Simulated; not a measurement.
# TeWS monolayer, Janus under uniaxial strain along the armchair direction, normal to a, with the width clamped

Wanted: the shifts of the zone-centre modes of TeWS monolayer, Janus with strain.

Program: an electronic-structure code. Level of theory: DFT PBEsol, scalar-relativistic, plane waves, PAW; PAW set soft_1. Results are calculated unless marked as measured.

## Step 1: The starting structure

The cell holds 3 atoms: 1 W, 1 S and 1 Te. Its edges and angles: a = 3.300 Å, b = 3.300 Å, c = 30.400 Å, α = 90.0°, β = 90.0°, γ = 120.0°. Vacuum lies along c. The height across the vacuum is the one that the program set for its solve, not the one typed.

## Step 2: A rough relaxation first

A rough relaxation comes first, because large forces or stress need no tight tolerances yet. The program lengthens the typed cell of 20.0 Å along the normal to 30.4 Å, as its cut-off of the electrostatics needs, and moves no atom.

input.yaml reads:

```yaml
crystal:
  lattice:
    - [3.3, 0.0, 0.0]
    - [-1.65, 2.85788, 0.0]
    - [0.0, 0.0, 20.0]
  atoms:
    - { symbol: W, position: [0.333333, 0.666667, 0.5] }
    - { symbol: S, position: [0.666667, 0.333333, 0.58] }
    - { symbol: Te, position: [0.666667, 0.333333, 0.415] }
  periodic: [true, true, false]
kpoints:
  mp_grid: { grid: [9, 9, 1] }
hamiltonian:
  xc: pbesol
  pseudopotentials: { kind: paw, paw: { folder: soft_1 }, xc_functional: pbe }
scf:
  occupations: { method: gaussian, width: 0.1 }
output:
  forces: true
  stress: true
  eigenvalues: true
relax:
  adjacent_minimum: "off"
  f_tol: 0.05
  max_steps: 80
  cell: { stress_2d_tol: 0.02 }
```

Started as:

```console
> dft run input.yaml --threads 4 --pin off --max-ram 16384MiB --backend cpu --events-out ev --progress --plain --runs-dir out
```

Numbers of over 12 decimals in the logs are rounded to 6 here.

The log of the run:

```text
[...]
F+E_penalty+E_count = -18045.30418816 eV   max|allowed force component| = 1.951e-2 eV/Å   (the final SCF, on the basis selected at the relaxed cell)
  cell:  # Å, volume = 289.4482 Å³
    - [3.315762, 0, 0]
    - [-1.657881, 2.871534, 0]
    - [0, 0, 30.4]
  atoms:
    - { symbol: W, position: [0.333333, 0.666667, 0.332550] }
    - { symbol: S, position: [0.666667, 0.333333, 0.381180] }
    - { symbol: Te, position: [0.666667, 0.333333, 0.269822] }
[key lines of the parts left out:]
SCF converged after 9 iterations
Free energy (F): -18045.304188 eV
Fermi energy:    -4.394749 eV
P = ½ c Tr σ = -0.0093 N/m
```

Wall time 15 s (4 threads of Arm Neoverse V2, shared host); peak memory 0.59 GiB.

The steps of the relaxation:

```
step  energy less that of the first step (eV)  largest force component (eV/Å)  volume (Å³)
   1                                   0.0000                          5.1320       286.70
   2                                  -0.2610                          2.3241       289.81
   3                                  -0.4329                          0.6495       291.22
   4                                  -0.4470                          0.2225       289.15
   5                                  -0.4487                          0.0195       289.45
  6*                                  -0.4489                          0.0195       289.45
```

Relaxation steps marked * repeat the geometry before them on a plane-wave basis chosen anew for their cell, so energy and pressure can jump there.

Forces are held to the 6 operations that the run works with; a distortion that breaks them can't arise in this run.

```
cell as run  before  after  change
      a (Å)   3.300  3.316  +0.5 %
      b (Å)   3.300  3.316  +0.5 %
```

The atoms that moved most (Å, along periodic axes as changes of fractional coordinates times the final cell, across vacuum about the mean position):

```
atom     dx     dy      dz  length
  W1  0.000  0.000   0.110   0.110
 Te3  0.000  0.000  -0.097   0.097
  S2  0.000  0.000  -0.012   0.012
```

Final coordinates:

```cif
data_structure
_symmetry_space_group_name_H-M 'P 1'
_symmetry_Int_Tables_number 1
_cell_length_a 3.3158
_cell_length_b 3.3158
_cell_length_c 30.4000
_cell_angle_alpha 90.000
_cell_angle_beta 90.000
_cell_angle_gamma 120.000
_cell_volume 289.45
loop_
_atom_site_label
_atom_site_type_symbol
_atom_site_fract_x
_atom_site_fract_y
_atom_site_fract_z
_atom_site_occupancy
W1 W 0.33333 0.66667 0.33255 1
S2 S 0.66667 0.33333 0.38118 1
Te3 Te 0.66667 0.33333 0.26982 1
```

This step gave:

```
gap on the k-mesh : 1.400 eV
area per atom     : 3.174 Å²
```

The relaxation ends with a largest force component of 0.020 eV/Å.

## Step 3: Relaxation

Harmonic phonons are second derivatives at a point where the forces vanish, and they are wanted at zero stress, so atoms and cell are relaxed first.

input.yaml, the sections that differ from step 2:

```yaml
crystal:
  lattice:
    - [3.3157619919, 0.0, 0.0]
    - [-1.657880996, 2.8715341179, 0.0]
    - [0.0, 0.0, 30.4]
  atoms:
    - { symbol: W, position: [0.3333333333, 0.6666666667, 0.3325503201] }
    - { symbol: S, position: [0.6666666667, 0.3333333333, 0.3811803186] }
    - { symbol: Te, position: [0.6666666667, 0.3333333333, 0.2698219929] }
  periodic: [true, true, false]
scf:
  occupations: { method: gaussian, width: 0.02 }
relax:
  adjacent_minimum: "off"
  f_tol: 0.005
  max_steps: 80
  cell: { stress_2d_tol: 0.02 }
# kpoints, hamiltonian, output: as in step 2
```

The log of the run:

```text
[...]
Crystal: 3 atoms, lattice volume = 289.448 Å³
Basis set: ecut = 420 eV, 5777 PW (Γ), exchange–correlation on 48×48×432 points (8 copies of the dense FFT grid, shifted against one another)
Bands: 22, of which v1, the nominal top of the filled ones, is band 18 counted from 1 (17 counted from 0)
Symmetry: 6 space group operations
[...]
k-points: 12 of 81 (time reversal used)
[...]
° read free of the cell's end (the report's vacuum.weakly_bound_levels)
--- Relaxed structure (3 steps of the walk, 2 accepted, 1 SCFs on fresh bases) ---
[...]
cell:  # Å, volume = 289.5676 Å³
    - [3.316446, 2.8873340754881352e-11, 0]
    - [-1.658223, 2.872126, 0]
    - [0, 0, 30.4]
  atoms:
    - { symbol: W, position: [0.333333, 0.666667, 0.332543] }
    - { symbol: S, position: [0.666667, 0.333333, 0.381142] }
    - { symbol: Te, position: [0.666667, 0.333333, 0.269868] }
[key lines of the parts left out:]
SCF converged after 8 iterations
Free energy (F): -18045.304205 eV
Fermi energy:    -4.393223 eV
P = ½ c Tr σ = -0.0021 N/m
```

Run time: 11 s. Hardware: 4 threads; peak memory 0.59 GiB; 39 s of CPU time.

Little changed from the start: no atom moved by 0.005 Å and no cell edge by 0.1 %.

Numbers from this step:

- gap on the k-mesh: 1.391 eV
- area per atom: 3.175 Å²

## Step 4: Tight relaxation

Phonons need small forces and stress, so the relaxation is finished with tight tolerances on 9×9×1 k points.

input.yaml reads:

```yaml
crystal:
  lattice:
    - [3.3164456352, 0.0, 0.0]
    - [-1.6582228176, 2.8721261703, 0.0]
    - [0.0, 0.0, 30.4]
  atoms:
    - { symbol: W, position: [0.3333333333, 0.6666666667, 0.3325429555] }
    - { symbol: S, position: [0.6666666667, 0.3333333333, 0.38114203] }
    - { symbol: Te, position: [0.6666666667, 0.3333333333, 0.2698676461] }
  periodic: [true, true, false]
kpoints:
  mp_grid: { grid: [9, 9, 1] }
hamiltonian:
  xc: pbesol
  pseudopotentials: { kind: paw, paw: { folder: soft_1 }, xc_functional: pbe }
scf:
  occupations: { method: fixed }
output:
  forces: true
  stress: true
  eigenvalues: true
  write_density: true
  write_potential: true
  elf: true
  volumetric_format: npy
relax:
  adjacent_minimum: "off"
  f_tol: 0.001
  max_steps: 60
  cell: { stress_2d_tol: 0.002 }
```

The log of the run:

```text
[...]
Crystal: 3 atoms, lattice volume = 289.568 Å³
Basis set: ecut = 420 eV, 5777 PW (Γ), exchange–correlation on 48×48×432 points (8 copies of the dense FFT grid, shifted against one another)
Bands: 22, of which v1, the nominal top of the filled ones, is band 18 counted from 1 (17 counted from 0)
Symmetry: 6 space group operations
[...]
k-points: 12 of 81 (time reversal used)
[...]
° read free of the cell's end (the report's vacuum.weakly_bound_levels)
--- Relaxed structure (2 steps of the walk, 2 accepted, 1 SCFs on fresh bases) ---
[...]
cell:  # Å, volume = 289.5653 Å³
    - [3.316432, 0, 0]
    - [-1.658216, 2.872114, 0]
    - [0, 0, 30.4]
  atoms:
    - { symbol: W, position: [0.333333, 0.666667, 0.332544] }
    - { symbol: S, position: [0.666667, 0.333333, 0.381141] }
    - { symbol: Te, position: [0.666667, 0.333333, 0.269868] }
[key lines of the parts left out:]
SCF converged after 11 iterations
Free energy (F): -18045.304206 eV
Fermi energy:    -5.088192 eV
P = ½ c Tr σ = -0.0003 N/m
```

Wall time 8.8 s (4 threads); peak memory 0.6 GiB; 32 s of CPU time.

Little changed from the start: no atom moved by 0.005 Å and no cell edge by 0.1 %.

This step gave:

```yaml
gap_on_the_k_mesh: 1.390 eV
```

Valence density in the ac plane at fractional y = 0.333, with atoms of S and Te within 0.2 Å of it. It is the smooth field of the valence electrons, not physical close to the nuclei.

Ten steps, logarithmic in the rise over the least value, from '0' (0 e/Å³) to '9' (11 e/Å³), each cell a mean:
```
00000000000000000
00000000000000000
00000000000000000
00000000000000000
00000000000000000
00000000000000000
00000000000000000
00000000000000000
00000000000000000
00000000000000000
00000000000000000
00000000000000000
00000000000000000
00000000011111100
21111223444444443
33333333344444433
33333333334444333
32222234689999754
10000011223332221
00000000000000000
00000000000000000
00000000000000000
00000000000000000
00000000000000000
```
Columns run along a (3.3 Å), rows up along c (30.4 Å). Atoms in or near the plane, at fractional coordinates: S at (0.67, 0.38), Te at (0.67, 0.27).

ELF in the ac plane at fractional y = 0.333, with atoms of S and Te within 0.2 Å of it. It is the smooth field of the valence electrons, not physical close to the nuclei.

Values, 24 rows by 14 columns, each cell a mean:
```
0.00 0.00 0.00 0.00 0.00 0.00 0.00 0.00 0.00 0.00 0.00 0.00 0.00 0.00
0.00 0.00 0.00 0.00 0.00 0.00 0.00 0.00 0.00 0.00 0.00 0.00 0.00 0.00
0.00 0.00 0.00 0.00 0.00 0.00 0.00 0.00 0.00 0.00 0.00 0.00 0.00 0.00
0.00 0.00 0.00 0.00 0.00 0.00 0.00 0.00 0.00 0.00 0.00 0.00 0.00 0.00
0.00 0.00 0.00 0.00 0.00 0.00 0.00 0.00 0.00 0.00 0.00 0.00 0.00 0.00
0.00 0.00 0.00 0.00 0.00 0.00 0.00 0.00 0.00 0.00 0.00 0.00 0.00 0.00
0.00 0.00 0.00 0.00 0.00 0.00 0.00 0.00 0.00 0.00 0.00 0.00 0.00 0.00
0.00 0.00 0.00 0.00 0.00 0.00 0.00 0.00 0.00 0.00 0.00 0.00 0.00 0.00
0.00 0.00 0.00 0.00 0.00 0.00 0.00 0.00 0.00 0.00 0.00 0.00 0.00 0.00
0.00 0.00 0.00 0.00 0.00 0.00 0.00 0.00 0.00 0.00 0.00 0.00 0.00 0.00
0.00 0.00 0.00 0.00 0.00 0.00 0.00 0.00 0.00 0.00 0.00 0.00 0.00 0.00
0.00 0.00 0.00 0.00 0.00 0.00 0.00 0.00 0.00 0.00 0.00 0.00 0.00 0.00
0.00 0.00 0.00 0.00 0.00 0.01 0.02 0.04 0.06 0.08 0.07 0.06 0.03 0.01
0.16 0.04 0.01 0.02 0.09 0.28 0.48 0.61 0.69 0.72 0.71 0.66 0.56 0.39
0.58 0.28 0.12 0.17 0.43 0.73 0.83 0.76 0.56 0.45 0.49 0.66 0.82 0.80
0.33 0.24 0.22 0.23 0.29 0.41 0.52 0.56 0.52 0.46 0.48 0.55 0.55 0.47
0.34 0.26 0.22 0.24 0.31 0.39 0.42 0.39 0.34 0.31 0.32 0.36 0.41 0.41
0.53 0.41 0.28 0.33 0.49 0.53 0.43 0.27 0.13 0.09 0.10 0.19 0.35 0.48
0.40 0.18 0.08 0.11 0.29 0.55 0.69 0.74 0.74 0.74 0.74 0.74 0.72 0.64
0.03 0.01 0.01 0.01 0.02 0.07 0.14 0.22 0.28 0.31 0.30 0.26 0.18 0.10
0.00 0.00 0.00 0.00 0.00 0.00 0.00 0.00 0.01 0.01 0.01 0.00 0.00 0.00
0.00 0.00 0.00 0.00 0.00 0.00 0.00 0.00 0.00 0.00 0.00 0.00 0.00 0.00
0.00 0.00 0.00 0.00 0.00 0.00 0.00 0.00 0.00 0.00 0.00 0.00 0.00 0.00
0.00 0.00 0.00 0.00 0.00 0.00 0.00 0.00 0.00 0.00 0.00 0.00 0.00 0.00
```
Columns run along a (3.3 Å), rows up along c (30.4 Å). Atoms in or near the plane, at fractional coordinates: S at (0.67, 0.38), Te at (0.67, 0.27).

Electrostatic potential energy in the ac plane at fractional y = 0.333, with atoms of S and Te within 0.2 Å of it. With pseudopotentials it is smooth inside the atoms' cores, unlike the true potential.

Ten even steps from '_' (-34 eV) to '@' (1 eV), each cell a mean:
```
@@@@@@@@@@@@@@@@@@@@@@@@@@@@@@@@@@
@@@@@@@@@@@@@@@@@@@@@@@@@@@@@@@@@@
@@@@@@@@@@@@@@@@@@@@@@@@@@@@@@@@@@
@@@@@@@@@@@@@@@@@@@@@@@@@@@@@@@@@@
@@@@@@@@@@@@@@@@@@@@@@@@@@@@@@@@@@
@@@@@@@@@@@@@@@@@@@@@@@@@@@@@@@@@@
@@@@@@@@@@@@@@@@@@@@@@@@@@@@@@@@@@
@@@@@@@@@@@@@@@@@@@@@@@@@@@@@@@@@@
@@@@@@@@@@@@@@@@@@@@@@@@@@@@@@@@@@
@@@@@@@@@@@@@@@@@@@@@@@@@@@@@@@@@@
@@@@@@@@@@@@@@@@@@@@@@@@@@@@@@@@@@
@@@@@@@@@@@@@@@@@@@@@@@@@@@@@@@@@@
@@@@@@@@@@@@@@@@@@@@@@@@@@@@@@@@@@
@@@@@@@@@@@@@@@@@@@@@@@@@@@@@@@@@@
%%@@@@@@@@%%%%**::....__....::--##
****++++++**####**++========++**##
##**********##****++++++++++++**##
**##%%%%%%##++..__::**##**++____::
%%@@@@@@@@@@%%%%####********##%%%%
@@@@@@@@@@@@@@@@@@@@@@@@@@@@@@@@@@
@@@@@@@@@@@@@@@@@@@@@@@@@@@@@@@@@@
@@@@@@@@@@@@@@@@@@@@@@@@@@@@@@@@@@
@@@@@@@@@@@@@@@@@@@@@@@@@@@@@@@@@@
@@@@@@@@@@@@@@@@@@@@@@@@@@@@@@@@@@
```
Columns run along a (3.3 Å; values clipped at the 3rd and 97th percentile), rows up along c (30.4 Å). Atoms in or near the plane, at fractional coordinates: S at (0.67, 0.38), Te at (0.67, 0.27).

The largest force component left is 0.55 meV/Å, within the tolerances set.

## Step 5: Zone-centre response at rest

The force constants come from the linear response of the density to a displacement.

The modes at rest are the reference of the series.

input.yaml, the sections that differ from step 4:

```yaml
crystal:
  lattice:
    - [3.3164321266, 0.0, 0.0]
    - [-1.6582160633, 2.8721144715, 0.0]
    - [0.0, 0.0, 30.4]
  atoms:
    - { symbol: W, position: [0.3333333333, 0.6666666667, 0.3325443826] }
    - { symbol: S, position: [0.6666666667, 0.3333333333, 0.381140503] }
    - { symbol: Te, position: [0.6666666667, 0.3333333333, 0.2698677459] }
  periodic: [true, true, false]
output:
  eigenvalues: true
phonons:
  method: dfpt
# kpoints, hamiltonian, scf: as in step 4
# relax: removed
```

The log of the run:

```text
[...]
Crystal: 3 atoms, lattice volume = 289.565 Å³
Basis set: ecut = 420 eV, 5777 PW (Γ), exchange–correlation on 48×48×432 points (8 copies of the dense FFT grid, shifted against one another)
Bands: 22, of which v1, the nominal top of the filled ones, is band 18 counted from 1 (17 counted from 0)
Symmetry: 6 space group operations
k-points: 25 of 81 (irreducible under 2 space group operations, time reversal used)
[...]
SCF iter   1: F=—  HF=-18045.852722 eV  |F-HF|=—  |Δ(HF+E_count)|=         —  Δρ=1.69e-2  dr2=3.59e0  ethr=3.10e-3  ⟨swp⟩=7.4  Hψ=3373  notcnv=0  defer=44
[...]
SCF iter  13: F=-18045.304206 eV  HF=-18045.304206 eV  |F-HF|=1.46e-11  |Δ(HF+E_count)|=  1.13e-10  Δρ=9.72e-8  dr2=4.14e-11  ethr=1.00e-12  ⟨swp⟩=20.6  Hψ=6868  notcnv=0
SCF 1 converged in 13 iterations: F = -18045.304206 eV  dr2 = 4.14e-11
[...]
DFPT response loops at Γ: preconditioner auto → none (the input reference at scf.mixing.eps_inf says where Resta's filter doesn't serve); β = 0.50; Broyden in place of MSR1
SCF converged after 13 iterations
Free energy (F): -18045.304206 eV
[...]
Internal energy: -18045.304206 eV  (E = F + TS)
E sigma→0 (E₀):  -18045.304206 eV
Fermi energy:    -5.088206 eV
[...]
--- Band table (eV; the first three rows and the last of 25) ---
  k-point 0: bands = [... 14 lower, -7.8847, -5.9754, -5.9754, -5.0882, -2.2821 (-2.2821°), -2.2821 (-2.2821°), -1.3611, -1.2205]
  k-point 1: bands = [... 14 lower, -7.7156, -6.3311, -6.1396, -5.1694, -2.5041, -2.1997 (-2.1997°), -2.1889, -1.3857]
  k-point 2: bands = [... 14 lower, -7.8916, -6.9831, -6.2459, -5.6727, -3.3939, -2.5158, -2.1790, -1.1740]
  k-point 24: bands = [... 14 lower, -8.5804, -7.9419, -6.8898, -5.7028, -3.6398, -2.6442, -2.0880, -0.9128]
  ° read free of the cell's end (the report's vacuum.weakly_bound_levels)
--- Phonons (Γ-DFPT): 6 representative perturbations + reference, on 25 of 81 k-points (Σ response iterations 27) ---
  k mesh reduced under 2 symmetry operations, with k and −k counted as one. Each operation leaves every solved perturbation unchanged. A smaller set is not used because it would not reduce the number of displacements times k-points to solve
  ASR residual: 7.685e-5 → 0.000e0 eV/Å²; symmetrization residual: 1.527e-5 eV/Å²
  ASR residual per site (eV/Å²): 3.74e-5 6.68e-5 7.68e-5
  Γ frequencies (cm⁻¹): 0.00 0.00 0.00 153.22 153.22 217.99 319.16 319.16 396.09
  non-analytic LO–TO correction: not included (Born effective charges unavailable; polar crystals: no LO–TO splitting at Γ)
```

Elapsed: 32 s, on 4 threads; peak memory 1 GiB.

This step gave:

```yaml
sum_rule_residual_before_enforcement: 7.68e-5 eV/Å²
point_group: 3m
highest_optical_mode_at_the_zone_centre_no_lo_to_term: 396.1 cm⁻¹
lowest_optical_zone_centre_mode: 153.2 cm⁻¹
```

Without the LO-TO term. Patterns of degenerate modes are one choice out of their space. Modes at Γ, with each element's share of the kinetic energy:

```
mode  frequency (cm⁻¹)  symmetry  W %  S %  Te %
   1               0.0  acoustic   54    9    37
   2               0.0  acoustic   54    9    37
   3               0.0  acoustic   54    9    37
   4             153.2         E   27   11    62
   5             153.2         E   27   11    62
   6             218.0        A1   31    6    63
   7             319.2         E   20   80     1
   8             319.2         E   20   80     1
   9             396.1        A1   16   84     0
```

Displacements in mode 4 (153.2 cm⁻¹), the largest set to 1:
```
W1  -0.12 -0.55  0.00
S2  -0.19 -0.84  0.00
Te3  0.22  1.00  0.00
```

Displacements in mode 9 (396.1 cm⁻¹), the largest set to 1:
```
W1   0.00  0.00 -0.18
S2   0.00  0.00  1.00
Te3  0.00  0.00  0.01
```

Before it was imposed, the acoustic sum rule was missed by 7.7e-5 eV/Å². Small misses are needed for a sound result but don't prove that mesh and cutoff are converged. The lowest optical mode is real, 153 cm⁻¹.

## Step 6: Relaxation of a member: uniaxial strain of +5 % along the armchair direction, normal to a, with the width clamped

The cell takes a uniaxial strain of +5 % along the armchair direction, normal to a, with the width clamped. The cell is held, and the atoms relax in it.

input.yaml, the sections that differ from step 5:

```yaml
crystal:
  lattice:
    - [3.3164321266, 0.0, 0.0]
    - [-1.6582160633, 3.015720195, 0.0]
    - [0.0, 0.0, 30.4]
  atoms:
    - { symbol: W, position: [0.3350737339, 0.6701474677, 0.3325152736] }
    - { symbol: S, position: [0.6656152963, 0.3312305925, 0.3802791659] }
    - { symbol: Te, position: [0.6659776366, 0.3319552731, 0.2707581919] }
  periodic: [true, true, false]
scf:
  occupations: { method: gaussian, width: 0.02 }
output:
  forces: true
  stress: true
  eigenvalues: true
relax:
  adjacent_minimum: "off"
  f_tol: 0.001
  max_steps: 60
# kpoints, hamiltonian: as in step 5
# phonons: removed
```

The log of the run:

```text
[...]
--- Relaxed structure (5 steps of the walk, 4 accepted, 0 SCFs on fresh bases) ---
  F+E_penalty+E_count = -18045.22143337 eV   max|allowed force component| = 3.297e-5 eV/Å
  cell:  # Å, volume = 304.0435 Å³
    - [3.3164321266, 0.0, 0.0]
    - [-1.6582160633, 3.015720195, 0.0]
    - [0.0, 0.0, 30.4]
  atoms:
    - { symbol: W, position: [0.335444, 0.670887, 0.332512] }
    - { symbol: S, position: [0.665395, 0.330791, 0.380064] }
    - { symbol: Te, position: [0.665828, 0.331655, 0.270976] }
[key lines of the parts left out:]
SCF converged after 5 iterations
Free energy (F): -18045.221433 eV
Fermi energy:    -4.504341 eV
P = ½ c Tr σ = -3.0800 N/m
```

Wall time 21 s (4 threads); peak memory 0.67 GiB.

Relaxation path:

```
step  energy less that of the first step (eV)  largest force component (eV/Å)
   1                                   0.0000                          0.1066
   2                                   0.0028                          0.3032
   3                                  -0.0008                          0.0136
   4                                  -0.0008                          0.0036
   5                                  -0.0008                          0.0000
```

Relaxation step 2 was tried and not accepted.

The run keeps the 2 symmetry operations that it works with, so distortions that break them were not tested.

Final coordinates:

```cif
data_structure
_symmetry_space_group_name_H-M 'P 1'
_symmetry_Int_Tables_number 1
_cell_length_a 3.3164
_cell_length_b 3.4415
_cell_length_c 30.4000
_cell_angle_alpha 90.000
_cell_angle_beta 90.000
_cell_angle_gamma 118.805
_cell_volume 304.04
loop_
_atom_site_label
_atom_site_type_symbol
_atom_site_fract_x
_atom_site_fract_y
_atom_site_fract_z
_atom_site_occupancy
W1 W 0.33544 0.67089 0.33251 1
S2 S 0.66540 0.33079 0.38006 1
Te3 Te 0.66583 0.33166 0.27098 1
```

Numbers from this step:

* gap on the k-mesh: 0.8648 eV
* area per atom: 3.334 Å²

The largest force component left is 0.033 meV/Å.

(Continued in part 2 of 2.)

[Logs are printed without paths, hosts, clocks, repeated set-up lines and the standing remarks that a program may print on its own settings, such as how far it seeks lower states.]

[Hosts, paths, dates, database ids (printed as entryN), source tags and the programs' standing remarks are cut or masked in the printed files.]
